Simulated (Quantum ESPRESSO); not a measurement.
# Band extrema and thermoelectric coefficients of CeO2 (invented, started as CdI2), part 3 of 7

Wanted: the gap, valleys, effective masses and constant-relaxation-time transport of CeO2 (invented, started as CdI2).

Quantum ESPRESSO 7.5; DFT PBE, scalar-relativistic, plane waves, SSSP efficiency pseudopotentials.

So far, gap on the ground-state mesh (eV): step 2 (a first look on a coarse mesh) 1.22; step 3 (relaxation) 2.30. The relaxed cell has a = 3.621, c = 5.416 Å (conventional setting).

### 4. Ground state

The self-consistent density of the unstrained cell, on which its band runs build.

Input file scf.in:

```
&control
   calculation = 'scf'
   prefix = 'x'
   outdir = './tmp'
   pseudo_dir = './pseudo'
   tprnfor = .true.
   tstress = .true.
/
&system
   ibrav = 0
   nat = 3
   ntyp = 2
   ecutwfc = 60.0
   ecutrho = 480.0
   occupations = 'fixed'
   nbnd = 14
/
&electrons
   conv_thr = 1.0d-12
   mixing_beta = 0.7
   electron_maxstep = 100
/
ATOMIC_SPECIES
 Ce    140.1160  Ce.upf
 O      15.9990  O.upf
CELL_PARAMETERS angstrom
     3.621493131    0.000000000    0.000000000
    -1.810746566    3.136305051    0.000000000
     0.000000000    0.000000000    5.416138887
ATOMIC_POSITIONS crystal
 Ce     0.000000000   0.000000000   0.000000000
 O      0.333333333   0.666666667   0.167208150
 O      0.666666667   0.333333333   0.832791850
K_POINTS automatic
 9 9 4 0 0 0
```

Launch:

```bash
$ OMP_NUM_THREADS=1 mpirun -n 4 pw.x -nk 4 -in scf.in > scf.out
```

What it wrote:

```text
[banner, memory and clock lines left out]
Program PWSCF v.7.5

     file Ce.upf: wavefunction(s)  6S 0P 5D 0D 4F 0F renormalized
     file O.upf: wavefunction(s)  2P renormalized
     Message from routine setup:
     using ibrav=0 with symmetry is DISCOURAGED, use correct ibrav instead

     G-vector sticks info

     bravais-lattice index     =            0
     lattice parameter (alat)  =       6.8436  a.u.
     unit-cell volume          =     415.1379 (a.u.)^3
     number of atoms/cell      =            3
     number of atomic types    =            2
     number of electrons       =        24.00
     number of Kohn-Sham states=           14
     kinetic-energy cutoff     =      60.0000  Ry
     charge density cutoff     =     480.0000  Ry
     scf convergence threshold =      1.0E-12
     mixing beta               =       0.7000
     number of iterations used =            8  plain     mixing
     Exchange-correlation= SLA  PW   PBX  PBC
                           (   1   4   3   4   0   0   0)

     celldm(1)=   6.843630  celldm(2)=   0.000000  celldm(3)=   0.000000
     celldm(4)=   0.000000  celldm(5)=   0.000000  celldm(6)=   0.000000

     crystal axes: (cart. coord. in units of alat)
               a(1) = (   1.000000   0.000000   0.000000 )
               a(2) = (  -0.500000   0.866025   0.000000 )
               a(3) = (   0.000000   0.000000   1.495554 )

     reciprocal axes: (cart. coord. in units 2 pi/alat)
               b(1) = (  1.000000  0.577350 -0.000000 )
               b(2) = (  0.000000  1.154701  0.000000 )
               b(3) = (  0.000000 -0.000000  0.668648 )

     PseudoPot. # 1 for Ce read from file:
     ./pseudo/Ce.upf
     Pseudo is Projector augmented-wave + core cor, Zval = 12.0
     Shape of augmentation charge: BESSEL
     Using radial grid of 1102 points,  8 beta functions with:
                l(1) =   0
                l(2) =   0
                l(3) =   1
                l(4) =   1
                l(5) =   2
                l(6) =   2
                l(7) =   3
                l(8) =   3
     Q(r) pseudized with 0 coefficients

     PseudoPot. # 2 for O  read from file:
     ./pseudo/O.upf
     Pseudo is Projector augmented-wave + core cor, Zval =  6.0
     Shape of augmentation charge: BESSEL
     Using radial grid of 1095 points,  4 beta functions with:
                l(1) =   0
                l(2) =   0
                l(3) =   1
                l(4) =   1
     Q(r) pseudized with 0 coefficients

     atomic species   valence    mass     pseudopotential
     Ce               12.00   140.11600     Ce( 1.00)
     O                 6.00    15.99900     O ( 1.00)

     12 Sym. Ops., with inversion, found

   Cartesian axes

     site n.     atom                  positions (alat units)
         1        Ce     tau(   1) = (   0.0000000   0.0000000   0.0000000  )
         2        O      tau(   2) = (  -0.0000000   0.5773503   0.2500688  )
         3        O      tau(   3) = (   0.5000000   0.2886751   1.2454853  )

     number of k points=    43
                       cart. coord. in units 2pi/alat
        k(    1) = (   0.0000000   0.0000000   0.0000000), wk =   0.0061728
        k(    2) = (   0.0000000   0.0000000   0.1671621), wk =   0.0123457
        k(    3) = (   0.0000000   0.0000000  -0.3343242), wk =   0.0061728
        k(    4) = (   0.0000000   0.1283001   0.0000000), wk =   0.0370370
        k(    5) = (   0.0000000   0.1283001   0.1671621), wk =   0.0370370
        k(    6) = (   0.0000000   0.1283001  -0.3343242), wk =   0.0370370
        k(    7) = (   0.0000000   0.2566001   0.0000000), wk =   0.0370370
        k(    8) = (   0.0000000   0.2566001   0.1671621), wk =   0.0370370
        k(    9) = (   0.0000000   0.2566001  -0.3343242), wk =   0.0370370
        k(   10) = (   0.0000000   0.3849002   0.0000000), wk =   0.0370370
        k(   11) = (   0.0000000   0.3849002   0.1671621), wk =   0.0370370
        k(   12) = (   0.0000000   0.3849002  -0.3343242), wk =   0.0370370
        k(   13) = (   0.0000000   0.5132002   0.0000000), wk =   0.0370370
        k(   14) = (   0.0000000   0.5132002   0.1671621), wk =   0.0370370
        k(   15) = (   0.0000000   0.5132002  -0.3343242), wk =   0.0370370
        k(   16) = (   0.1111111   0.1924501   0.0000000), wk =   0.0370370
[...]
k(   36) = (   0.3333333   0.5773503  -0.3343242), wk =   0.0123457
        k(   37) = (   0.0000000   0.1283001  -0.1671621), wk =   0.0370370
        k(   38) = (   0.0000000   0.2566001  -0.1671621), wk =   0.0370370
        k(   39) = (   0.0000000   0.3849002  -0.1671621), wk =   0.0370370
        k(   40) = (   0.0000000   0.5132002  -0.1671621), wk =   0.0370370
        k(   41) = (  -0.1111111   0.3207501  -0.1671621), wk =   0.0740741
        k(   42) = (  -0.1111111   0.4490502  -0.1671621), wk =   0.0740741
        k(   43) = (  -0.2222222   0.5132002  -0.1671621), wk =   0.0740741

     Dense  grid:    73685 G-vectors     FFT dimensions: (  48,  48,  72)

     Smooth grid:    26067 G-vectors     FFT dimensions: (  36,  36,  54)

     Initial potential from superposition of free atoms

     starting charge      23.9930, renormalised to      24.0000
     Starting wfcs are   40 randomized atomic wfcs
     Checking if some PAW data can be deallocated...

     per-process dynamical memory:    64.4 Mb

     Self-consistent Calculation

     iteration #  1     ecut=    60.00 Ry     beta= 0.70
     Davidson diagonalization with overlap
     ethr =  1.00E-02,  avg # of iterations =  1.6

     total energy              =    -563.26139236 Ry
     estimated scf accuracy    <       1.96018221 Ry

     iteration #  2     ecut=    60.00 Ry     beta= 0.70
     Davidson diagonalization with overlap
     ethr =  8.17E-03,  avg # of iterations =  7.3

     total energy              =    -558.09033808 Ry
     estimated scf accuracy    <      89.97101440 Ry

     iteration #  3     ecut=    60.00 Ry     beta= 0.70
     Davidson diagonalization with overlap
     ethr =  8.17E-03,  avg # of iterations =  9.8

     total energy              =    -565.01822729 Ry
     estimated scf accuracy    <       0.81592047 Ry

     iteration #  4     ecut=    60.00 Ry     beta= 0.70
     Davidson diagonalization with overlap
     ethr =  3.40E-03,  avg # of iterations =  4.7

     total energy              =    -565.63916635 Ry
     estimated scf accuracy    <       0.06157540 Ry

     iteration #  5     ecut=    60.00 Ry     beta= 0.70
     Davidson diagonalization with overlap
     ethr =  2.57E-04,  avg # of iterations =  7.4

     total energy              =    -565.83800944 Ry
[...]
Davidson diagonalization with overlap
     ethr =  1.00E-13,  avg # of iterations =  4.9

     total energy              =    -565.78564844 Ry
     estimated scf accuracy    <          4.9E-12 Ry

     iteration # 50     ecut=    60.00 Ry     beta= 0.70
     Davidson diagonalization with overlap
     ethr =  1.00E-13,  avg # of iterations =  1.0

     End of self-consistent calculation

          k = 0.0000 0.0000 0.0000 (  3283 PWs)   bands (ev):

   -27.7508 -12.5187 -11.0517  -9.8593  -9.8593  -8.1179   1.5382   1.5382
     2.3318   3.8100   4.0728   4.0728   6.7087   6.8922

          k = 0.0000 0.0000 0.1672 (  3271 PWs)   bands (ev):

   -27.7506 -12.5284 -11.0435  -9.8591  -9.8591  -8.1189   1.5415   1.5415
     2.4726   3.6503   4.0656   4.0656   6.6914   6.8939

          k = 0.0000 0.0000-0.3343 (  3326 PWs)   bands (ev):

   -27.7505 -12.5379 -11.0354  -9.8589  -9.8589  -8.1200   1.5447   1.5447
     2.6646   3.4401   4.0583   4.0583   6.6758   6.8956

          k = 0.0000 0.1283 0.0000 (  3279 PWs)   bands (ev):

   -27.7232 -12.4455 -11.7319  -9.9133  -9.2047  -8.2919   1.6972   1.7936
     2.4142   3.7845   3.9849   4.0732   6.7271   6.9057

          k = 0.0000 0.1283 0.1672 (  3269 PWs)   bands (ev):

   -27.7231 -12.4541 -11.7279  -9.9131  -9.2011  -8.2926   1.6965   1.7839
     2.5304   3.6830   3.9734   4.0720   6.7103   6.9008

          k = 0.0000 0.1283-0.3343 (  3274 PWs)   bands (ev):

   -27.7229 -12.4638 -11.7219  -9.9129  -9.1983  -8.2939   1.7022   1.7820
     2.6788   3.4833   4.0245   4.0599   6.6954   6.8934

          k = 0.0000 0.2566 0.0000 (  3265 PWs)   bands (ev):

   -27.6522 -12.7418 -12.1344 -10.0456  -9.0130  -8.0763   2.0886   2.2896
     2.6598   3.5757   4.0613   4.0894   6.7744   6.8697

          k = 0.0000 0.2566 0.1672 (  3270 PWs)   bands (ev):

   -27.6521 -12.7371 -12.1451 -10.0453  -9.0121  -8.0716   2.0813   2.2222
     2.6900   3.7307   3.9695   4.0958   6.7598   6.8719

          k = 0.0000 0.2566-0.3343 (  3262 PWs)   bands (ev):

   -27.6519 -12.7386 -12.1472 -10.0451  -9.0124  -8.0710   2.0870   2.2608
     2.6880   3.5776   4.0816   4.1163   6.7483   6.8750

          k = 0.0000 0.3849 0.0000 (  3252 PWs)   bands (ev):

   -27.5691 -13.4636 -11.7629 -10.1889  -9.6462  -7.3867   2.2269   2.4971
     3.2788   3.6414   4.1514   4.2187   6.8286   6.8443

          k = 0.0000 0.3849 0.1672 (  3250 PWs)   bands (ev):

   -27.5690 -13.4605 -11.7718 -10.1886  -9.6462  -7.3818   2.1443   2.4817
     3.2165   3.8253   4.1658   4.2253   6.8179   6.8465

          k = 0.0000 0.3849-0.3343 (  3252 PWs)   bands (ev):

   -27.5689 -13.4597 -11.7743 -10.1882  -9.6492  -7.3820   2.1382   2.4818
     3.2074   3.7940   4.1571   4.3167   6.8118   6.8497

          k = 0.0000 0.5132 0.0000 (  3240 PWs)   bands (ev):

   -27.5136 -13.8635 -11.3233 -10.2787 -10.2509  -6.9975   2.0025   2.7257
     3.7956   3.9070   4.2283   4.2332   6.8184   6.8428

          k = 0.0000 0.5132 0.1672 (  3244 PWs)   bands (ev):

   -27.5135 -13.8614 -11.3288 -10.2783 -10.2530  -6.9953   1.9368   2.7077
     3.7977   3.9551   4.2483   4.2902   6.8206   6.8418

          k = 0.0000 0.5132-0.3343 (  3260 PWs)   bands (ev):

   -27.5134 -13.8600 -11.3302 -10.2780 -10.2582  -6.9955   1.8940   2.6970
     3.8577   3.9897   4.2529   4.2828   6.8253   6.8413

          k = 0.1111 0.1925 0.0000 (  3275 PWs)   bands (ev):

   -27.6739 -12.4112 -12.3195 -10.0549  -8.5552  -8.5484   1.9776   2.2159
     2.5358   3.7302   3.8096   4.1805   6.7594   6.8820

          k = 0.1111 0.1925 0.1672 (  3266 PWs)   bands (ev):

[...]
k = 0.1111 0.1925-0.3343 (  3258 PWs)   bands (ev):

[...]
k = 0.1111 0.3208 0.0000 (  3260 PWs)   bands (ev):

[...]
k = 0.1111 0.3208 0.1672 (  3259 PWs)   bands (ev):

[...]
k = 0.1111 0.3208-0.3343 (  3258 PWs)   bands (ev):

[...]
k = 0.1111 0.4491 0.0000 (  3252 PWs)   bands (ev):

[...]
k = 0.1111 0.4491 0.1672 (  3260 PWs)   bands (ev):

[...]
k = 0.1111 0.4491-0.3343 (  3252 PWs)   bands (ev):

[...]
k = 0.1111 0.5774 0.0000 (  3256 PWs)   bands (ev):

[...]
k = 0.1111 0.5774 0.1672 (  3249 PWs)   bands (ev):

[...]
k = 0.1111 0.5774-0.3343 (  3244 PWs)   bands (ev):

[...]
k = 0.2222 0.3849 0.0000 (  3250 PWs)   bands (ev):

[...]
k = 0.2222 0.3849 0.1672 (  3256 PWs)   bands (ev):

[...]
k = 0.2222 0.3849-0.3343 (  3256 PWs)   bands (ev):

[...]
k = 0.2222 0.5132 0.0000 (  3262 PWs)   bands (ev):

[...]
k = 0.2222 0.5132 0.1672 (  3257 PWs)   bands (ev):

[...]
k = 0.2222 0.5132-0.3343 (  3244 PWs)   bands (ev):

[...]
k = 0.3333 0.5774 0.0000 (  3252 PWs)   bands (ev):

[...]
k = 0.3333 0.5774 0.1672 (  3261 PWs)   bands (ev):

[...]
k = 0.3333 0.5774-0.3343 (  3252 PWs)   bands (ev):

   -27.4742 -13.1823 -13.1823 -10.3016  -8.1724  -8.1724   2.9389   3.4225
[...]
k = 0.0000 0.1283-0.1672 (  3269 PWs)   bands (ev):

   -27.7231 -12.4554 -11.7258  -9.9131  -9.2018  -8.2931   1.7029   1.7895
[...]
k = 0.0000 0.2566-0.1672 (  3270 PWs)   bands (ev):

   -27.6521 -12.7432 -12.1365 -10.0454  -9.0132  -8.0756   2.0943   2.3340
[...]
k = 0.0000 0.3849-0.1672 (  3250 PWs)   bands (ev):

   -27.5690 -13.4628 -11.7654 -10.1886  -9.6492  -7.3869   2.2202   2.4972
     3.2657   3.6285   4.1427   4.2960   6.8229   6.8475

          k = 0.0000 0.5132-0.1672 (  3244 PWs)   bands (ev):

   -27.5135 -13.8621 -11.3247 -10.2784 -10.2561  -6.9977   1.9562   2.7148
     3.8801   3.9301   4.2113   4.2379   6.8217   6.8440

          k =-0.1111 0.3208-0.1672 (  3259 PWs)   bands (ev):

   -27.5965 -13.1341 -12.1160 -10.2661  -8.9877  -7.8201   2.4198   2.4961
     2.8520   3.5413   4.0056   4.3132   6.8003   6.8732

          k =-0.1111 0.4491-0.1672 (  3260 PWs)   bands (ev):

   -27.5267 -13.6447 -11.9086 -10.3750  -9.4400  -7.3123   2.2295   2.7751
     3.5124   3.7705   4.1149   4.3173   6.8354   6.8730

          k =-0.2222 0.5132-0.1672 (  3257 PWs)   bands (ev):

   -27.4892 -13.5587 -12.5663 -10.3392  -8.8265  -7.6165   2.5745   3.2118
     3.4659   3.9112   3.9592   4.2064   6.8670   6.9157

     highest occupied, lowest unoccupied level (ev):     4.3769    6.6758

!    total energy              =    -565.78564844 Ry
     total all-electron energy =      -783.479433 Ry
     estimated scf accuracy    <          6.0E-13 Ry

     The total energy is the sum of the following terms:
     one-electron contribution =     -80.08606359 Ry
     hartree contribution      =      53.72421923 Ry
     xc contribution           =     -28.67730269 Ry
     ewald contribution        =     -86.94479189 Ry
     one-center paw contrib.   =    -423.80170950 Ry

     convergence has been achieved in  50 iterations

     Forces acting on atoms (cartesian axes, Ry/au):

     atom    1 type  1   force =    -0.00000000    0.00000000    0.00000000
     atom    2 type  2   force =     0.00000000   -0.00000000   -0.00003956
     atom    3 type  2   force =    -0.00000000   -0.00000000    0.00003956

     Total force =     0.000056     Total SCF correction =     0.000000

     Computing stress (Cartesian axis) and pressure

          total   stress  (Ry/bohr**3)                   (kbar)     P=       -1.21
  -0.00000931  -0.00000000  -0.00000000           -1.37       -0.00       -0.00
  -0.00000000  -0.00000931  -0.00000000           -0.00       -1.37       -0.00
   0.00000000   0.00000000  -0.00000599            0.00        0.00       -0.88

     XML data file, charge density, pseudopotentials, collected wavefunctions
```

Run time: 77 s. Hardware: 4 MPI ranks of Arm Neoverse V2, shared host; peak memory 0.25 GiB; 5.1 min of CPU time.

At this level the gap is 2.30 eV on the k-mesh of the self-consistent run, which can miss the band edges.

[end of part 3 of 7]

[Launcher and loader lines and one remark on files are left out of these logs.]

[Logs are printed without paths, hosts, clocks, repeated set-up lines and the standing remarks that a program may print on its own settings, such as how far it seeks lower states.]

[Hosts, paths, dates, database ids (printed as entryN), source tags and the programs' standing remarks are cut or masked in the printed files.]
